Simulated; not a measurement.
## Stack of 1T-NiS2 under Hf2CO2 MXene, upper layer turned by 180° in a perpendicular field

Wanted: the out-of-plane response of the stack of 1T-NiS2 under Hf2CO2 MXene, upper layer turned by 180°. A positive field points along +c.

Main program and level: unnamed code; plane-wave DFT, PBE-D3(BJ), built-in PAW.

This is a report of a sequence of runs, with most program output left out.

## (1) Set-up

The cell holds 8 atoms: 2 S, 1 Ni, 2 O, 2 Hf and 1 C. Its edges and angles: a = 3.319 Å, b = 3.319 Å, c = 50.840 Å, α = 90.0°, β = 90.0°, γ = 120.0°. Regions: layer 1: 1T-NiS2, 3 atoms (2 S and 1 Ni); layer 2: Hf2CO2 MXene, 5 atoms (2 O, 2 Hf and 1 C). Vacuum lies along c.

## (2) Relaxing the slab

The starting cell is a guess, so the in-plane lattice and the atoms are relaxed first, with the slab cut off from its images along the normal.

Contents of input.yaml:

```yaml
crystal:
  lattice:
    - [3.3195, 0.0, 0.0]
    - [-1.65975, 2.8747713279, 0.0]
    - [0.0, 0.0, 50.8403595318]
  atoms:
    - { symbol: S, position: [0.6666666667, 0.3333333333, 0.4022394843] }
    - { symbol: Ni, position: [0.0, 0.0, 0.42227684] }
    - { symbol: S, position: [0.3333333333, 0.6666666667, 0.4423141958] }
    - { symbol: O, position: [0.0, 0.0, 0.5003389624] }
    - { symbol: Hf, position: [0.6666666667, 0.3333333333, 0.5235237242] }
    - { symbol: C, position: [0.3333333333, 0.6666666667, 0.5490497391] }
    - { symbol: Hf, position: [0.0, 0.0, 0.5745757539] }
    - { symbol: O, position: [0.6666666667, 0.3333333333, 0.5977605157] }
  periodic: [true, true, false]
kpoints:
  mp_grid: { grid: [12, 12, 1] }
hamiltonian:
  xc: pbe
  dispersion: d3bj
scf:
  occupations: { method: fermi_dirac, width: 0.05 }
  convergence: { dr2_threshold: 1.0e-09 }
relax:
  f_tol: 0.004
  max_steps: 90
  cell: {}
output:
  write_potential: true
  write_density: true
  volumetric_format: npy
```

On the command line:

```bash
> dft run input.yaml --threads 2 --pin off --max-ram 3072MiB --backend cpu --events-out ev --progress --plain --runs-dir out
```

Elapsed: 13 min, on 2 threads of Intel Xeon at 2.50GHz (Skylake/Cascade Lake), shared host; peak memory 1 GiB.

This run has no spin polarisation, although Ni can carry a moment.

The steps of the relaxation:

| step | energy less that of the first step (eV) | largest force component (eV/Å) | volume (Å³) |
| --- | --- | --- | --- |
| 1 | 0.0000 | 4.3708 | 485.16 |
| 2 | -0.9535 | 3.5041 | 474.32 |
| 3 | -1.3099 | 0.3103 | 480.14 |
| 4 | -1.3116 | 0.2957 | 479.98 |
| 5 | -1.3446 | 0.1483 | 473.16 |
| 6 | -1.3463 | 0.0168 | 472.27 |
| 7 | -1.3463 | 0.0071 | 472.27 |
| 8 | -1.3463 | 0.0007 | 472.26 |
| 9* | -1.3412 | 0.0009 | 472.26 |
| 10 | -1.3413 | 0.0007 | 472.06 |
| 11* | -1.3413 | 0.0007 | 472.06 |

Relaxation steps marked * repeat the geometry before them on a plane-wave basis chosen anew for their cell, so energy and pressure can jump there.

Forces are held to the 6 operations that the run works with; a distortion that breaks them can't arise in this run.

| cell as run | before | after | change |
| --- | --- | --- | --- |
| a (Å) | 3.319 | 3.274 | -1.4 % |
| b (Å) | 3.319 | 3.274 | -1.4 % |

The atoms that moved most (Å, along periodic axes as changes of fractional coordinates times the final cell, across vacuum about the mean position):

| atom | dx | dy | dz | length |
| --- | --- | --- | --- | --- |
| S3 | 0.000 | 0.000 | 0.246 | 0.246 |
| O8 | 0.000 | 0.000 | -0.214 | 0.214 |
| O4 | 0.000 | 0.000 | 0.136 | 0.136 |
| Hf5 | 0.000 | 0.000 | -0.120 | 0.120 |
| S1 | 0.000 | 0.000 | -0.109 | 0.109 |
| Ni2 | 0.000 | 0.000 | 0.072 | 0.072 |
| C6 | 0.000 | 0.000 | -0.043 | 0.043 |
| Hf7 | 0.000 | 0.000 | 0.033 | 0.033 |

Numbers from this step:

| Item | Value |
| --- | --- |
| energy at zero smearing | -40481.3222 eV |

The lattice constant a goes from 3.319 to 3.274 Å.

## (3) Atoms held, field 0, start network

A sawtooth potential applies the field, turning back in the middle of the vacuum. With the dipole correction the typed value is the field outside the slab. The induced dipole is small, so the SCF threshold is tight.

The cell differs from the one that the last finished run ended in (c 50.840 → 27.835 Å).

Contents of input.yaml:

```yaml
crystal:
  lattice:
    - [3.2743794331, 0.0, 0.0]
    - [-1.6371897166, 2.8356957707, 0.0]
    - [0.0, 0.0, 27.8350927225]
  atoms:
    - { symbol: S, position: [0.6666666667, 0.3333333333, 0.323332855] }
    - { symbol: Ni, position: [0.0, 0.0, 0.3664230772] }
    - { symbol: S, position: [0.3333333333, 0.6666666667, 0.4093043859] }
    - { symbol: O, position: [0.0, 0.0, 0.5113179814] }
    - { symbol: Hf, position: [0.6666666667, 0.3333333333, 0.5444700458] }
    - { symbol: C, position: [0.3333333333, 0.6666666667, 0.593858854] }
    - { symbol: Hf, position: [0.0, 0.0, 0.6431938178] }
    - { symbol: O, position: [0.6666666667, 0.3333333333, 0.676667145] }
kpoints:
  mp_grid: { grid: [18, 18, 1] }
  band_path:
    path: [[0, 0, 0], [0.5, 0, 0], [0.33333333, 0.33333333, 0], [0, 0, 0]]
    npoints: 16
hamiltonian:
  xc: pbe
  dispersion: d3bj
scf:
  occupations: { method: fermi_dirac, width: 0.02585 }
  convergence: { dr2_threshold: 1.0e-10 }
efield:
  axis: 3
  dipole_correction: true
  ramp_position: 0.97
  ramp_width: 0.06
  amplitude: 0
output:
  dos: { projected: true, e_range: [-6, 5] }
  write_potential: true
  write_density: true
  volumetric_format: npy
  elf: true
```

Run time: 1.9 min. Hardware: 2 threads; peak memory 0.95 GiB.

Numbers from this step:

```
dipole along the normal            : 0.006245 e·Å
gap along the path                 : 0.2307 eV
smallest direct gap along the path : 1.050 eV
step between the vacuum levels     : -0.1217 eV
ionisation energy, upper face      : 5.351 eV
electron affinity, upper face      : 5.121 eV
ionisation energy, lower face      : 5.473 eV
gap, the smaller of path and mesh  : 0.2307 eV
```

Running mean over a fixed 2.8 Å (it still follows the layers) of the planar mean; the ramp of the sawtooth is left out. Table of electron's electrostatic potential energy less the Fermi level by z:

| z (Å) | electron's electrostatic potential energy less the Fermi level (eV) |
| --- | --- |
| 4 | 5.37 |
| 5 | 5.37 |
| 6 | 5.33 |
| 7 | 4.54 |
| 8 | 0.206 |
| 9 | -5.47 |
| 10 | -9.21 |
| 11 | -7.55 |
| 12 | -2.03 |
| 13 | -0.0242 |
| 14 | -4.44 |
| 15 | -8.78 |
| 16 | -8.90 |
| 17 | -8.81 |
| 18 | -8.94 |
| 19 | -4.67 |
| 20 | 1.85 |
| 21 | 5.08 |
| 22 | 5.24 |
| 23 | 5.25 |
| 24 | 5.25 |

The density of states has structure finer than the step of the table below, so its rows give means over 0.25 eV, whole bins alone (the curve runs from -6 to 2.11 eV). Peaks (eV: height): -5.530: 20.3, -5.230: 13.7, -4.480: 20.3, -4.180: 13.6, -4.040: 15.9, -3.850: 13.7, -2.440: 17.4.

Density of states against energy, zero at the Fermi level of the run, which the smearing sets inside the gap; means over each step:

| energy (eV) | density of states (states/eV a cell) |
| --- | --- |
| -5.75 | 5.85 |
| -5.50 | 8.31 |
| -5.25 | 8.26 |
| -5.00 | 5.82 |
| -4.75 | 8.75 |
| -4.50 | 14.3 |
| -4.25 | 9.18 |
| -4.00 | 10.8 |
| -3.75 | 4.85 |
| -3.50 | 2.24 |
| -3.25 | 3.26 |
| -3.00 | 3.94 |
| -2.75 | 4.55 |
| -2.50 | 10.4 |
| -2.25 | 5.40 |
| -2.00 | 6.36 |
| -1.75 | 6.38 |
| -1.50 | 6.91 |
| -1.25 | 5.12 |
| -1.00 | 3.53 |
| -0.75 | 2.50 |
| -0.50 | 1.20 |
| -0.25 | 0.586 |
| 0.00 | 0.00563 |
| 0.25 | 1.98 |
| 0.50 | 3.17 |
| 0.75 | 2.75 |
| 1.00 | 5.07 |
| 1.25 | 3.55 |
| 1.50 | 2.55 |
| 1.75 | 2.18 |

Projected DOS per atom over height of the atomic layer and energy from the Fermi level. Layers: S Ni S O Hf C Hf O from below.

Ten even steps from '0' (0.00 states/eV) to '9' (4.74 states/eV), each cell a mean:
```
00001010
00001010
21200000
22200000
22200000
00000000
00000000
10100000
11100100
12100401
14100300
14100100
19100200
02000100
03000000
13100000
13151016
14151015
14151014
12121013
22221012
11121001
```
Columns: height of the atomic layer (Å) from 9 to 18.8 (not evenly spaced); rows upwards: energy from the Fermi level (eV) from -5.96 to 2.05.

The electronic bands at the labelled points (eV, zero at the Fermi level of the run, which the smearing sets inside the gap):

| point | band 46 | band 47 | band 48 | band 49 | band 50 | band 51 | band 52 | band 53 |
| --- | --- | --- | --- | --- | --- | --- | --- | --- |
| Γ | -0.24 | -0.24 | -0.10 | -0.10 | 1.63 | 1.63 | 2.14 | 2.14 |
| halfway | -1.24 | -1.16 | -1.04 | -1.02 | 0.29 | 1.37 | 1.41 | 3.42 |
| M | -2.38 | -2.22 | -1.56 | -1.27 | 0.87 | 1.04 | 1.35 | 3.43 |
| halfway | -2.17 | -2.02 | -1.84 | -1.77 | 0.54 | 0.88 | 1.81 | 3.59 |
| K | -2.51 | -2.49 | -1.82 | -1.82 | 0.42 | 0.44 | 2.47 | 3.41 |
| halfway | -1.69 | -1.61 | -1.32 | -0.83 | 0.48 | 0.82 | 1.87 | 3.01 |
| Γ | -0.24 | -0.24 | -0.10 | -0.10 | 1.63 | 1.63 | 2.14 | 2.14 |

ELF in the ca plane at fractional y = 0.333, with atoms of S and Hf and O within 0.2 Å of it. It is the smooth field of the valence electrons, not physical close to the nuclei.

Values, 5 rows by 16 columns, each cell a mean:
```
0.00 0.03 0.37 0.82 0.75 0.36 0.25 0.18 0.04 0.19 0.60 0.29 0.23 0.39 0.74 0.35
0.00 0.06 0.56 0.89 0.30 0.43 0.05 0.02 0.01 0.31 0.83 0.36 0.13 0.61 0.66 0.49
0.00 0.03 0.39 0.82 0.74 0.37 0.25 0.18 0.04 0.19 0.62 0.30 0.23 0.40 0.75 0.36
0.00 0.00 0.05 0.27 0.39 0.21 0.66 0.56 0.11 0.47 0.18 0.53 0.38 0.17 0.19 0.07
0.00 0.00 0.04 0.24 0.37 0.21 0.67 0.58 0.11 0.49 0.18 0.55 0.38 0.19 0.17 0.06
```
Columns run along c (16.0 Å, from fractional 0.17 to 0.75 of the cell), rows up along a (3.3 Å). Atoms in or near the plane, at fractional coordinates: S at (0.32, 0.67), Hf at (0.54, 0.67), O at (0.68, 0.67).

Valence density in the ca plane at fractional y = 0.333, with atoms of S and Hf and O within 0.2 Å of it. It is the smooth field of the valence electrons, not physical close to the nuclei.

Ten steps, logarithmic in the rise over the least value, from '0' (0 e/Å³) to '9' (28 e/Å³), each cell a mean:
```
00001222211111000000013442111111222100000000
00002333321000000000136875210012455310000000
00012322321000000000148996210012566410000000
00012322321000000000147986210012466310000000
00001233221110000000025663111011343200000000
00000122211111100000112321111111111000000000
00000011112222110000111111122222110000000000
00000001122222210000111111122223210000000000
00000111111222110000111111111122111000000000
```
Columns run along c (16.0 Å, from fractional 0.24 to 0.82 of the cell), rows up along a (3.3 Å). Atoms in or near the plane, at fractional coordinates: S at (0.32, 0.67), Hf at (0.54, 0.67), O at (0.68, 0.67).

Electrostatic potential energy in the ca plane at fractional y = 0.333, with atoms of S and Hf and O within 0.2 Å of it. With pseudopotentials it is smooth inside the atoms' cores, unlike the true potential.

Values in eV, 5 rows by 16 columns, each cell a mean:
```
  8   8   8  -2 -21   1   4   6   6  -5 -28  -7   3  -3  -7   8
  8   8   8 -13 -31  -3   6   7   6 -14 -35 -16   4 -11 -29   8
  8   8   8  -3 -22   1   4   6   6  -5 -29  -7   3  -3  -8   8
  8   8   8   6   3  -1  -2   4   7   4  -2   2  -1  -9   3   8
  8   8   8   6   3  -2  -2   4   7   4  -1   2  -2 -10   3   7
```
Columns run along c (16.0 Å, from fractional 0.17 to 0.75 of the cell; values clipped at the 3rd and 97th percentile), rows up along a (3.3 Å). Atoms in or near the plane, at fractional coordinates: S at (0.32, 0.67), Hf at (0.54, 0.67), O at (0.68, 0.67).

The gap is 0.23 eV, with the valence edge 5.35 eV and the conduction edge 5.12 eV under the upper vacuum level. Spin-orbit coupling, left out in this run, matters for the bands of elements this heavy.

## (4) Atoms held, field 0.1 V/Å

Changes to input.yaml since step 3:

```diff
@@ -28,7 +28,6 @@
   dipole_correction: true
-  ramp_position: 0.97
-  ramp_width: 0.06
-  amplitude: 0
+  ramp_position: 0.9468
+  ramp_width: 0.0981
+  amplitude: 0.1
 output:
-  dos: { projected: true, e_range: [-6, 5] }
   write_potential: true
@@ -36,2 +35 @@
   volumetric_format: npy
-  elf: true
```

It took 2.3 min on 2 threads; peak memory 0.93 GiB; 4.5 min of CPU time.

The dipole is 0.0598 e·Å, 0.0535 e·Å from its value without field, and the gap 0.136 eV.

## (5) Single point, field -0.1 V/Å

Changes to input.yaml since step 4:

```diff
@@ -30,3 +30,3 @@
   ramp_width: 0.0981
-  amplitude: 0.1
+  amplitude: -0.1
 output:
```

It took 2.1 min on 2 threads; peak memory 0.93 GiB.

The dipole is -0.0460 e·Å, -0.0522 e·Å from its value without field, and the gap 0.341 eV.

## (6) Response, atoms held

This step: plane-wave DFT, PBE-D3(BJ), built-in PAW; response to a field along the normal, atoms held.

The dipoles give the slope, and the difference of two potentials shows where the field is screened.

Numbers from this step:

```yaml
equivalent_conductor_thickness_p_eps_0ae: 10.30 Å
distance_between_the_outer_atoms: 9.835 Å
```

The dipole of the cell by applied field:

| applied field (V/Å) | dipole of the cell (e·Å) |
| --- | --- |
| -0.1000 | -0.0460 |
| 0.0000 | 0.00624 |
| 0.1000 | 0.0598 |

Local field over the applied field, running mean. From the potentials at -0.1 and 0.1 V/Å; running mean over 2.8 Å. The local field over applied field by z:

| z (Å) | local field over applied field |
| --- | --- |
| 4.5 | 0.998 |
| 5.0 | 0.995 |
| 5.5 | 0.986 |
| 6.0 | 0.961 |
| 6.5 | 0.903 |
| 7.0 | 0.794 |
| 7.5 | 0.644 |
| 8.0 | 0.480 |
| 8.5 | 0.315 |
| 9.0 | 0.171 |
| 9.5 | 0.0708 |
| 10.0 | 0.0268 |
| 10.5 | 0.0273 |
| 11.0 | 0.0694 |
| 11.5 | 0.147 |
| 12.0 | 0.230 |
| 12.5 | 0.289 |
| 13.0 | 0.316 |
| 13.5 | 0.309 |
| 14.0 | 0.264 |
| 14.5 | 0.193 |
| 15.0 | 0.121 |
| 15.5 | 0.0781 |
| 16.0 | 0.0613 |
| 16.5 | 0.0638 |
| 17.0 | 0.0681 |
| 17.5 | 0.0925 |
| 18.0 | 0.150 |
| 18.5 | 0.252 |
| 19.0 | 0.387 |
| 19.5 | 0.537 |
| 20.0 | 0.691 |
| 20.5 | 0.824 |
| 21.0 | 0.923 |
| 21.5 | 0.973 |
| 22.0 | 0.991 |
| 22.5 | 0.997 |
| 23.0 | 0.999 |
| 23.5 | 1.000 |

The induced electron density oscillates, so the rows of the table below give means over windows of 0.5 Å about each position, cut where the curve ends. Its maxima inside the range that stand out by 2 % of the span (Å: e/Å³ per V/Å): 7.97: 0.00357, 10.58: 1.2e-4, 13.63: 0.00208, 14.35: 0.00139, 15.80: 6.2e-4, 17.83: 1.3e-4, 18.99: -0.00143. Its minima: 9.86: -1.9e-4, 12.18: -0.00234, 14.06: 9.0e-4, 15.08: -5.0e-5, 17.25: -6.7e-4, 18.70: -0.00190, 19.57: -0.00349.

Electrons, planar mean, per unit field. Induced electron density against z; means over each step:

| z (Å) | induced electron density (e/Å³ per V/Å) |
| --- | --- |
| 4.5 | 6.3e-6 |
| 5.0 | 1.9e-5 |
| 5.5 | 5.7e-5 |
| 6.0 | 1.6e-4 |
| 6.5 | 4.4e-4 |
| 7.0 | 0.00107 |
| 7.5 | 0.00236 |
| 8.0 | 0.00341 |
| 8.5 | 0.00218 |
| 9.0 | 0.00102 |
| 9.5 | 3.8e-4 |
| 10.0 | -7.9e-5 |
| 10.5 | 1.8e-5 |
| 11.0 | -4.5e-4 |
| 11.5 | -8.8e-4 |
| 12.0 | -0.00193 |
| 12.5 | -0.00186 |
| 13.0 | 4.0e-5 |
| 13.5 | 0.00175 |
| 14.0 | 0.00126 |
| 14.5 | 0.00106 |
| 15.0 | 7.2e-5 |
| 15.5 | 2.7e-4 |
| 16.0 | 4.1e-4 |
| 16.5 | -1.6e-4 |
| 17.0 | -4.6e-4 |
| 17.5 | -3.0e-4 |
| 18.0 | 2.3e-5 |
| 18.5 | -0.00124 |
| 19.0 | -0.00183 |
| 19.5 | -0.00325 |
| 20.0 | -0.00221 |
| 20.5 | -9.1e-4 |
| 21.0 | -3.1e-4 |
| 21.5 | -9.9e-5 |
| 22.0 | -2.8e-5 |
| 22.5 | -8.3e-6 |
| 23.0 | -2.3e-6 |
| 23.5 | -6.5e-7 |

The smaller of the gaps on the path and on the k-mesh, counted as 0 under 0.03 eV. Gap against applied field:

| applied field (V/Å) | gap (eV) |
| --- | --- |
| -0.1000 | 0.341 |
| 0.0000 | 0.231 |
| 0.1000 | 0.136 |

By hand: between -0.1 and 0.1 V/Å the dipole changes by 0.1057 e·Å, a slope of 0.5286 e·Å²/V. A perfect conductor of thickness t has p = ε₀AEt, so t = 180.95 × 0.5286 / 9.285 = 10.30 Å (e/ε₀ = 180.95 V·Å, A in Å²).

The induced dipole is that of a conductor 10.30 Å thick.

## (7) What came out

| Property | Result |
| --- | --- |
| gap without field | 0.231 eV |
| ionisation energy, upper face | 5.35 eV |
| electron affinity, upper face | 5.12 eV |
| step between the vacuum levels | -0.122 eV |
| equivalent conductor thickness, atoms held | 10.3 Å |

**Reading.** The induced dipole equals that of a perfect conductor 10.30 Å thick, while the outer atoms lie 9.84 Å apart; an out-of-plane ε follows only once a thickness t is chosen, by 1 − 1/ε = 10.30 Å / t. The two faces differ: the vacuum level above lies 0.12 eV lower than the one below. The gap goes from 0.23 eV to 0.34 eV at -0.1 V/Å. With the field reversed the gap is 0.14 eV at 0.1 V/Å. Semilocal functionals give gaps that are too small, and excitons are not included. The main runs have no spin polarisation; a magnetic state could lie lower and would change these results. Spin-orbit coupling is left out, which matters for the bands of elements this heavy. The MXene's terminations sit over the metal atoms of its far layer; the site over carbon or nitrogen, which some compounds prefer, was not run.

[Logs are printed without paths, hosts, clocks, repeated set-up lines and the standing remarks that a program may print on its own settings, such as how far it seeks lower states.]

[Hosts, paths, dates, database ids (printed as entryN), source tags and the programs' standing remarks are cut or masked in the printed files.]

[Maps of the electrostatic potential energy from the program leave out the sawtooth potential of an applied field or a dipole correction, so their vacuum need not be flat; planar profiles and work functions include it.]

[The density of states shown here was stored with 400 of the rows of the run's finer table, so its peaks can read low, often by over a quarter, or be missed, and its means over a window can be off by a tenth or more.]
